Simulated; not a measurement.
**What NaCSeN (built on the sites of a database entry of NaCNO) distorts into**

Aim: this structure of NaCSeN (built on the sites of a database entry of NaCNO) is to be tested for unstable modes, and one is followed downhill.

Main program and level: unnamed code; DFT PBEsol, scalar-relativistic, plane waves, PAW.

The structure was built from a prototype and need not be the compound's stable phase.

### Step 1. Starting point

The structure is trigonal, space group R3m (No. 160). Conventional cell: a = 4.213 Å, b = 4.213 Å, c = 16.881 Å, α = 90.00°, β = 90.00°, γ = 120.00°. Nearest to Na lie 3 N at 2.62 Å and 3 Se at 2.97 Å. C has 1 N at 1.19 Å and 1 Se at 1.77 Å nearest. N has 1 C at 1.19 Å and 3 Na at 2.62 Å nearest. Se has 1 C at 1.77 Å and 3 Na at 2.97 Å nearest. Farther neighbours and most contacts between anions are not listed.

### Step 2. The dispersion

The cell comes from relaxations at this level that are not shown. Stability and thermal properties need the whole zone. Linear response on a 3×3×3 q mesh gives force constants as far as a supercell of that size would, and the tensors from the zone-centre run are typed in so that the long-range dipole term is interpolated apart.

Input file input.yaml:

```yaml
crystal:
  lattice:
    - [2.1062654337, 1.2160529151, 5.627016546]
    - [-2.1062654337, 1.2160529151, 5.627016546]
    - [0.0, -2.4321058303, 5.627016546]
  atoms:
    - { symbol: Na, position: [0.522886027, 0.522886027, 0.522886027] }
    - { symbol: C, position: [-0.0156782734, -0.0156782734, -0.0156782734] }
    - { symbol: "N", position: [0.9138691333, 0.9138691333, 0.9138691333] }
    - { symbol: Se, position: [0.0889231133, 0.0889231133, 0.0889231133] }
kpoints:
  mp_grid: { grid: [6, 6, 6] }
hamiltonian:
  xc: pbesol
scf:
  occupations: { method: fixed }
output:
  eigenvalues: true
phonons:
  method: dfpt
  qmesh: [3, 3, 3]
  temperatures: { t_max: 1000, t_step: 50 }
  qpath:
    path:
      - [[0.0, 0.0, 0.0], [-0.5, -0.5, -0.5], [-0.5, -0.19780227, -0.80219773]]
      - [[-0.19780227, 0.19780227, -0.5], [0.0, 0.0, -0.5], [0.0, 0.0, 0.0], [0.0, 0.34890114, -0.34890114]]
      - [[-0.34890114, 0.0, -0.65109886], [-0.5, 0.0, -0.5], [0.0, 0.0, 0.0]]
    npoints: 10
  non_analytic_term:
    high_frequency_dielectric_tensor: [[2.4636, 0.0, 0.0], [0.0, 2.4636, 0.0], [0.0, 0.0, 3.9348]]
    born_effective_charges:
      - { species: Na, tensor: [[1.1066, 0.0, 0.0], [0.0, 1.1066, 0.0], [0.0, 0.0, 1.5445]] }
      - { species: C, tensor: [[-0.2745, 0.0, 0.0], [0.0, -0.2745, 0.0], [0.0, 0.0, 2.561]] }
      - { species: "N", tensor: [[-0.5862, 0.0, 0.0], [0.0, -0.5862, 0.0], [0.0, 0.0, -2.6128]] }
      - { species: Se, tensor: [[-0.2459, 0.0, 0.0], [0.0, -0.2459, 0.0], [0.0, 0.0, -1.4927]] }
    source: "zone-centre run at this cell"
```

Started as:

```sh
$ dft run input.yaml --threads 4 --pin off --max-ram 14336MiB --backend cpu --events-out ev --progress --plain --runs-dir out
```

Numbers of over 12 decimals in the logs are rounded to 6 here.

Log:

```text
Warning: phonons: the dynamical matrix that this run interpolates holds no multipole term above the dipole-dipole one, and a site of this crystal is no centre of inversion, so its interpolated transverse optical and acoustic branches and sound speeds can stay off near Gamma, and the density of states and the thermodynamics with them. What a run solves at a wave vector of phonons.qpoints, Gamma apart, where the deck admits one, is free of this, and under fd what a larger phonons.supercell samples
Engine: dft, aarch64-unknown-linux-gnu
Pseudopotentials: kind: paw
Pseudopotential: Na, paw, valence charge 9, recommended cutoff 420 eV (normal), Na.paw
Pseudopotential: C, paw, valence charge 4, recommended cutoff 420 eV (normal), C.paw
Pseudopotential: N, paw, valence charge 5, recommended cutoff 420 eV (normal), N.paw
Pseudopotential: Se, paw, valence charge 16, recommended cutoff 420 eV (normal), Se.paw
Functional definition: PBEsol
  exchange = pbesol_x
  correlation = pbesol_c
Crystal: 4 atoms, lattice volume = 86.476 Å³
Basis set: ecut = 420 eV, 1687 PW (Γ), exchange–correlation on 90×90×90 points (8 copies of the dense FFT grid, shifted against one another)
Bands: 21, of which v1, the nominal top of the filled ones, is band 17 counted from 1 (16 counted from 0)
Symmetry: 6 space group operations
k-points: 32 of 216 (time reversal used)
Non-local potential: Na, projectors of the file, l = 0: 3, l = 1: 2, l = 2: 1
Non-local potential: C, projectors of the file, l = 0: 2, l = 1: 2, l = 2: 1
Non-local potential: N, projectors of the file, l = 0: 2, l = 1: 2, l = 2: 1
Non-local potential: Se, projectors of the file, l = 0: 2, l = 1: 2, l = 2: 3, l = 3: 1
PAW form: soft (Blöchl's): semilocal exchange-correlation on the pseudo side does not see the compensation charge
PAW frozen core: Na, regenerated for the run's functional, and the local potential with it (the file was generated under x = pbe(κ = 0.804, μ = 0.219515), c = pbe(β = 0.066725))
PAW frozen core: C, regenerated for the run's functional, and the local potential with it (the file was generated under x = pbe(κ = 0.804, μ = 0.219515), c = pbe(β = 0.066725))
PAW frozen core: N, regenerated for the run's functional, and the local potential with it (the file was generated under x = pbe(κ = 0.804, μ = 0.219515), c = pbe(β = 0.066725))
PAW frozen core: Se, regenerated for the run's functional, and the local potential with it (the file was generated under x = pbe(κ = 0.804, μ = 0.219515), c = pbe(β = 0.066725))
PAW one-centre angular grid: Na, 110 points (default); XC on 64 Gauss nodes
PAW one-centre angular grid: C, 110 points (default); XC on 64 Gauss nodes
PAW one-centre angular grid: N, 110 points (default); XC on 64 Gauss nodes
PAW one-centre angular grid: Se, 590 points (default); XC on 64 Gauss nodes
Initial density: superposition of atomic densities (neutral atoms: chi_scale 0, normalization atom), corrected by the library's trained network
Initial wavefunctions: pseudopotential atomic-orbital guess
Functional: x = pbesol(κ = 0.804, μ = 0.123457), c = pbesol(β = 0.046)
SCF iter   1: F=—  HF=-7525.725780 eV  |F-HF|=—  |Δ(HF+E_count)|=         —  Δρ=3.46e-3  dr2=8.19e-3  ethr=1.77e-3  ⟨swp⟩=5.0  Hψ=2731  notcnv=0  defer=58
preconditioner: auto → Resta (q_TF=auto, 2.335 Å⁻¹)  ε∞=3.0  [insulator: Δε(μ)=3.049 eV  Ē_g=11.283 eV  n_scr=22 (ndim 8)  ℏωp=16.0 eV  f_vac=0.190  ε∞_Penn≈3.0]
SCF iter   2: F=—  HF=-7525.724934 eV  |F-HF|=—  |Δ(HF+E_count)|=   8.47e-4  Δρ=1.44e-3  dr2=1.91e-3  ethr=2.41e-5  ⟨swp⟩=2.5  Hψ=1349  notcnv=0  defer=62
SCF iter   3: F=—  HF=-7525.725499 eV  |F-HF|=—  |Δ(HF+E_count)|=   5.65e-4  Δρ=9.07e-4  dr2=7.19e-4  ethr=5.62e-6  ⟨swp⟩=2.0  Hψ=994  notcnv=0  defer=62
SCF iter   4: F=—  HF=-7525.725562 eV  |F-HF|=—  |Δ(HF+E_count)|=   6.32e-5  Δρ=2.18e-4  dr2=4.44e-5  ethr=2.11e-6  ⟨swp⟩=2.0  Hψ=994  notcnv=0  defer=62
SCF iter   5: F=—  HF=-7525.725623 eV  |F-HF|=—  |Δ(HF+E_count)|=   6.16e-5  Δρ=5.68e-5  dr2=4.12e-6  ethr=1.31e-7  ⟨swp⟩=2.0  Hψ=914  notcnv=0  defer=48
SCF iter   6: F=—  HF=-7525.725624 eV  |F-HF|=—  |Δ(HF+E_count)|=   8.56e-7  Δρ=2.41e-5  dr2=7.36e-7  ethr=1.21e-8  ⟨swp⟩=2.0  Hψ=1024  notcnv=0
SCF iter   7: F=—  HF=-7525.725641 eV  |F-HF|=—  |Δ(HF+E_count)|=   1.71e-5  Δρ=8.93e-6  dr2=1.17e-7  ethr=2.16e-9  ⟨swp⟩=2.7  Hψ=1144  notcnv=0
SCF iter   8: F=—  HF=-7525.725642 eV  |F-HF|=—  |Δ(HF+E_count)|=   1.29e-7  Δρ=2.97e-6  dr2=9.81e-9  ethr=3.43e-10  ⟨swp⟩=2.2  Hψ=950  notcnv=0
SCF iter   9: F=—  HF=-7525.725642 eV  |F-HF|=—  |Δ(HF+E_count)|=   1.04e-8  Δρ=9.43e-7  dr2=1.02e-9  ethr=2.89e-11  ⟨swp⟩=2.0  Hψ=1184  notcnv=0
SCF iter  10: F=—  HF=-7525.725642 eV  |F-HF|=—  |Δ(HF+E_count)|=   1.84e-9  Δρ=2.39e-7  dr2=7.43e-11  ethr=3.01e-12  ⟨swp⟩=2.0  Hψ=1184  notcnv=0
SCF iter  11: F=-7525.725642 eV  HF=-7525.725642 eV  |F-HF|=1.09e-11  |Δ(HF+E_count)|=  7.19e-11  Δρ=7.41e-8  dr2=5.34e-12  ethr=1.00e-12  ⟨swp⟩=7.9  Hψ=3781  notcnv=0
SCF 1 converged in 11 iterations: F = -7525.725642 eV  dr2 = 5.34e-12
  greatest PAW one-centre occupation: 1.000 electrons in one spin orbital (limit 2), on the Se atom at site 3 (counted from 0), in its partial waves of l = 2
NSCF: frozen V_eff on 32 k-points
NSCF: frozen V_eff on 68 k-points
DFPT response loops at q = (0, 0, 0) (fractional): preconditioner auto → none (the input reference at scf.mixing.eps_inf says where Resta's filter doesn't serve); β = 0.50; Broyden in place of MSR1
NSCF: frozen V_eff on 252 k-points
DFPT response loops at q = (0, 0, 0.333333) (fractional): mixed as the last ones told, above
NSCF: frozen V_eff on 432 k-points
DFPT response loops at q = (0, 0.333333, 0.333333) (fractional): mixed as the last ones told, above
NSCF: frozen V_eff on 432 k-points
DFPT response loops at q = (0, 0.333333, -0.333333) (fractional): mixed as the last ones told, above
NSCF: frozen V_eff on 252 k-points
DFPT response loops at q = (0.333333, 0.333333, 0.333333) (fractional): mixed as the last ones told, above
NSCF: frozen V_eff on 252 k-points
DFPT response loops at q = (0.333333, 0.333333, -0.333333) (fractional): mixed as the last ones told, above
SCF converged after 11 iterations
Free energy (F): -7525.725642 eV
Harris-Foulkes:  -7525.725642 eV  (|F-HF|=1.09e-11)
Internal energy: -7525.725642 eV  (E = F + TS)
E sigma→0 (E₀):  -7525.725642 eV
Fermi energy:    2.428754 eV
--- Per-component energies (eV) ---
  E_band       = -726.214273
  E_kinetic    = 454.347353
  E_local      = -4788.345041  (includes V_loc(G=0)·N_el)
  E_nonlocal   = -401.523740
  E_hartree    = 2067.410493
  E_xc         = -245.769403
  E_vxc        = -278.605492  (∫ρ·V_xc dr)
  E_paw        = -2339.036318  (= ΣΔE_a)
  E_vpaw       = 153.092156  (= ΣTr[D̂ρ^β])
  E_aug_tail   = -0.000557  (compensation charges beyond the density's cutoff)
  E_ewald      = -2273.920771
  E_core_change = 1.112344  (= ΣΔE_core)
  E_smearing   = -0.000000  (= −TS)
  E_closure    = -0.000000  (closes the sum)
  Σ components = -7525.725642   (vs F -7525.725642, Δ=0.00e0)
--- Band table (eV; the first three rows and the last of 32) ---
  k-point 0: bands = [... 13 lower, -1.5449, -1.3878, 2.1557, 2.1557, 5.5104, 7.2419, 7.4115, 7.4115]
  k-point 1: bands = [... 13 lower, -1.5749, -1.4415, 1.7759, 2.0454, 5.7810, 7.0502, 7.4209, 7.8095]
  k-point 2: bands = [... 13 lower, -1.6342, -1.5598, 1.2208, 1.8413, 5.8075, 6.9725, 7.4330, 8.5885]
  k-point 31: bands = [... 13 lower, -1.6011, -1.6011, 2.4288, 2.4288, 6.3784, 6.8773, 6.8773, 7.8015]
--- Phonons (Γ-DFPT): 8 representative perturbations + reference (Σ response iterations 28) ---
  ASR residual: 6.300e-5 → 0.000e0 eV/Å²; symmetrization residual: 2.004e-6 eV/Å²
  ASR residual per site (eV/Å²): 6.30e-5 1.41e-5 3.73e-5 8.85e-6
  Γ frequencies (cm⁻¹): 0.00 0.00 0.00 47.28 47.28 127.91 139.09 139.09 423.34 423.34 620.47 2019.41
--- Phonons (arbitrary-q DFPT): 6 irreducible q on the 3×3×3 mesh ---
  q = [0.0000, 0.0000, 0.0000] (star 1, of the zone-centre solve; hermiticity 3.52e-8, symmetrization 3.50e-12): -0.00 -0.00 -0.00 47.28 47.28 127.91 139.09 139.09 423.34 423.34 620.47 2019.41
  q = [0.0000, 0.0000, 0.3333] (star 6, 12 solved perturbations on 126 of 216 k-point pairs; hermiticity 5.86e-8, symmetrization 1.04e-14): -28.97 33.84 58.97 63.05 110.36 128.65 141.57 184.60 425.19 425.93 616.74 2003.84
  q = [0.0000, 0.3333, 0.3333] (star 6, 8 solved perturbations in 1368 linear systems a pass and spin channel, the states on 216 of 216 k-point pairs; hermiticity 6.40e-8, symmetrization 3.51e-11): 17.90 39.33 49.58 88.81 104.93 126.51 141.43 165.05 417.79 430.53 615.80 2009.58
  q = [0.0000, 0.3333, -0.3333] (star 6, 8 solved perturbations in 1320 linear systems a pass and spin channel, the states on 216 of 216 k-point pairs; hermiticity 3.88e-8, symmetrization 3.60e-11): 36.80 46.78 55.72 98.75 112.01 127.23 147.17 160.55 421.75 429.92 614.23 1996.99
  q = [0.3333, 0.3333, 0.3333] (star 2, 8 solved perturbations in 728 linear systems a pass and spin channel, the states on 126 of 216 k-point pairs; hermiticity 5.42e-8, symmetrization 4.46e-11): -18.84 -18.84 70.02 70.02 80.06 143.31 143.31 177.39 417.77 417.77 618.79 2055.45
  q = [0.3333, 0.3333, -0.3333] (star 6, 12 solved perturbations on 126 of 216 k-point pairs; hermiticity 6.12e-8, symmetrization 2.80e-14): -9.85 47.34 75.88 81.60 110.96 130.64 144.31 159.48 419.12 424.94 615.15 2015.42
  sum rule: each row above includes the acoustic sum rule's correction from the zone centre's row sums; it moved no ω² by more than (0.86 cm⁻¹)²
  mesh force constants: q→R imaginary residual 0.00e0; ASR residual 6.300e-5 → 0.000e0 eV/Å²; symmetrization residual 4.129e-14 eV/Å²
  interpolated dispersion: 74 rows × 12 modes
  density of states and harmonic sums: on the 18×18×18 q-mesh, interpolated from the force constants of a 3×3×3 supercell (with the dipole–dipole term of supplied tensors)
  largest difference from the sums on the solved wave vectors: F 1.10e-1 eV, S 1.37e-4 and C_V 2.72e-5 eV/K
  zero-point energy: 0.261194 eV/cell   skipped modes (ω ≤ 0): 267, of them read as no rigid motion or as one in doubt: 264 (3.870e-1 modes/cell left out, lowest -31.79 cm⁻¹)   left out of the sums: 3.23e-2 of the cell's modes: C_V's classical limit lies that fraction below 3 k_B per atom; for a crystal, a wire or a layer, F and S can be off by more, and a phonons.interpolated_qmesh denser along its periods is the remedy for the sampling
```

Run time: 6.9 min. Hardware: 4 threads of Arm Neoverse V2, shared host; peak memory 1.3 GiB; 27 min of CPU time.

In the SCF lines HF is the Harris–Foulkes energy and dr2 the Hartree energy of the density residual, in eV; the loop may stop once dr2 is under the threshold and the program's other checks hold. Hψ counts applications of the Hamiltonian.

This step gave:

```
gap on the k-mesh                                       : 3.082 eV
volume per atom                                         : 21.62 Å³
sum-rule residual before enforcement                    : 6.30e-5 eV/Å²
lowest frequency on the path                            : -29.94 cm⁻¹
point group                                             : 3m
highest frequency on the path or at a solved wavevector : 2056 cm⁻¹
highest optical mode at the zone centre (no LO-TO term) : 2019 cm⁻¹
lowest optical zone-centre mode                         : 47.28 cm⁻¹
lowest mode on the q mesh (acoustic modes at Γ apart)   : -28.97 cm⁻¹
```

Frequencies (cm⁻¹) solved at each irreducible wavevector; negative means imaginary. Frequencies by wavevector, by row:

```
q in reciprocal lattice units  star  mode 1  mode 2  mode 3  mode 4  mode 10  mode 11  mode 12
                        0 0 0     1       0       0       0    47.3    423.3    620.5     2019
                   0 0 0.3333     6     -29    33.8      59      63    425.9    616.7     2004
              0 0.3333 0.3333     6    17.9    39.3    49.6    88.8    430.5    615.8     2010
             0 0.3333 -0.3333     6    36.8    46.8    55.7    98.8    429.9    614.2     1997
         0.3333 0.3333 0.3333     2   -18.8   -18.8      70      70    417.8    618.8     2055
        0.3333 0.3333 -0.3333     6    -9.8    47.3    75.9    81.6    424.9    615.1     2015
```

Interpolated from a 3×3×3 q mesh, with the LO-TO term (at Γ the limit along the path; where Γ stands inside the path, tables give the limit on arrival). The phonon branches at the labelled points (cm⁻¹):

```
     point  branch 1  branch 2  branch 3  branch 4  branch 9  branch 10  branch 11  branch 12
         Γ         0         0         0        47       423        423        620       2056
   halfway       -19       -19        59        65       420        420        620       2056
         T       -17       -17        73        73       416        416        617       2055
   halfway        13        42        78        86       417        423        615       2026
        H2        37        44        60       100       421        430        614       1999
jump to H0        37        44        60       100       421        430        614       1999
   halfway        28        48        54        79       424        428        615       1997
         L       -30        49        57        67       426        427        616       1998
   halfway       -26        21        52        59       425        425        618       2010
         Γ         0         0         0        47       423        424        620       2022
   halfway        24        27        53        65       425        426        617       2004
        S0        37        46        55       102       421        430        614       1998
jump to S2        37        46        55       102       421        430        614       1998
   halfway        30        45        52       104       417        432        614       2002
         F        20        46        50       100       416        433        614       2004
   halfway        16        29        42        76       420        428        617       2016
         Γ         0         0         0        47       423        424        620       2028
```

Symmetry leaves 6 wavevectors to solve. The lowest mode among them, the acoustic zeros apart, lies at q = (0, 0, 0.333) and is imaginary, 29.0i cm⁻¹, so the energy falls along it.

### Step 3. The mode frozen in, largest atomic shift 0 Å

The mode followed lies at q = (0, 0, 0.333) with frequency 29.0i cm⁻¹, the softest among the wavevectors solved. At small amplitude the distorted cell has space group no. 1 by a symmetry search on the positions. The undistorted cell that holds it gives the zero of energy on the same k mesh.

System of this step: NaCSeN (built on the sites of a database entry of NaCNO). Symmetry: R3m, No. 160, trigonal system. Conventional cell: a = 4.213 Å, b = 4.213 Å, c = 16.881 Å, α = 90.00°, β = 90.00°, γ = 120.00°. Na has 3 N at 2.62 Å and 3 Se at 2.97 Å nearest. Nearest to C lie 1 N at 1.19 Å and 1 Se at 1.77 Å. Nearest to N lie 1 C at 1.19 Å and 3 Na at 2.62 Å. Nearest to Se lie 1 C at 1.77 Å and 3 Na at 2.97 Å. Farther neighbours and most contacts between anions are not listed.

Input file input.yaml:

```yaml
crystal:
  lattice:
    - [-4.2125308674, 0.0, 0.0]
    - [-2.1062654337, -1.2160529151, -5.627016546]
    - [-2.1062654337, -10.9444762362, 0.0]
  atoms:
    - { symbol: Na, position: [0.363848036, 0.4313419191, 0.840962009] }
    - { symbol: Na, position: [0.0305147026, 0.4313419191, 0.5076286757] }
    - { symbol: Na, position: [0.6971813693, 0.4313419191, 0.1742953423] }
    - { symbol: C, position: [0.9790956354, 0.0470348203, 0.9947739089] }
    - { symbol: C, position: [0.6457623021, 0.0470348203, 0.6614405755] }
    - { symbol: C, position: [0.3124289687, 0.0470348203, 0.3281072422] }
    - { symbol: "N", position: [0.8851588444, 0.2583926001, 0.9712897111] }
    - { symbol: "N", position: [0.5518255111, 0.2583926001, 0.6379563778] }
    - { symbol: "N", position: [0.2184921777, 0.2583926001, 0.3046230444] }
    - { symbol: Se, position: [0.7852308177, 0.7332306602, 0.6963077044] }
    - { symbol: Se, position: [0.4518974844, 0.7332306602, 0.3629743711] }
    - { symbol: Se, position: [0.118564151, 0.7332306602, 0.0296410378] }
kpoints:
  mp_grid: { grid: [6, 6, 6] }
hamiltonian:
  xc: pbesol
scf:
  occupations: { method: gaussian, width: 0.02 }
output:
  forces: true
  stress: true
  eigenvalues: true
```

Log:

```text
[...]
Crystal: 12 atoms, lattice volume = 259.428 Å³
Basis set: ecut = 420 eV, 5059 PW (Γ), exchange–correlation on 60×90×150 points (8 copies of the dense FFT grid, shifted against one another)
Bands: 63, of which v1, the nominal top of the filled ones, is band 51 counted from 1 (50 counted from 0)
Symmetry: 6 space group operations
[...]
k-point 0: bands = [... 47 lower, 1.8413, 1.8413, 2.1557, 2.1557, 5.5105, 5.8075, 5.8075, 6.9725, ... 5 higher]
  k-point 1: bands = [... 47 lower, 1.7902, 1.9057, 2.1043, 2.1420, 5.5494, 5.7108, 5.8830, 6.9048, ... 5 higher]
  k-point 2: bands = [... 47 lower, 1.7575, 1.9658, 1.9765, 2.1032, 5.6387, 5.6522, 5.8770, 6.9264, ... 5 higher]
  k-point 67: bands = [... 47 lower, 1.0151, 1.6755, 1.7133, 1.9870, 5.7025, 6.0184, 6.0527, 6.6555, ... 5 higher]
[key lines of the parts left out:]
SCF converged after 8 iterations
Free energy (F): -22577.177018 eV
Fermi energy:    3.969619 eV
P = ⅓ Tr σ = 0.0022 GPa (0.022 kbar)
```

Run time: 18 s. Hardware: 4 threads; peak memory 1.1 GiB; 73 s of CPU time.

Numbers from this step:

```yaml
pressure: 0.002174 GPa
energy_from_the_undistorted_cell: 0 meV/atom
```

At this level the gap is 3.08 eV on the k-mesh of the self-consistent run, which can miss the band edges.

(Continued in part 2 of 2.)

[Logs are printed without paths, hosts, clocks, repeated set-up lines and the standing remarks that a program may print on its own settings, such as how far it seeks lower states.]

[Hosts, paths, dates, database ids (printed as entryN), source tags and the programs' standing remarks are cut or masked in the printed files.]
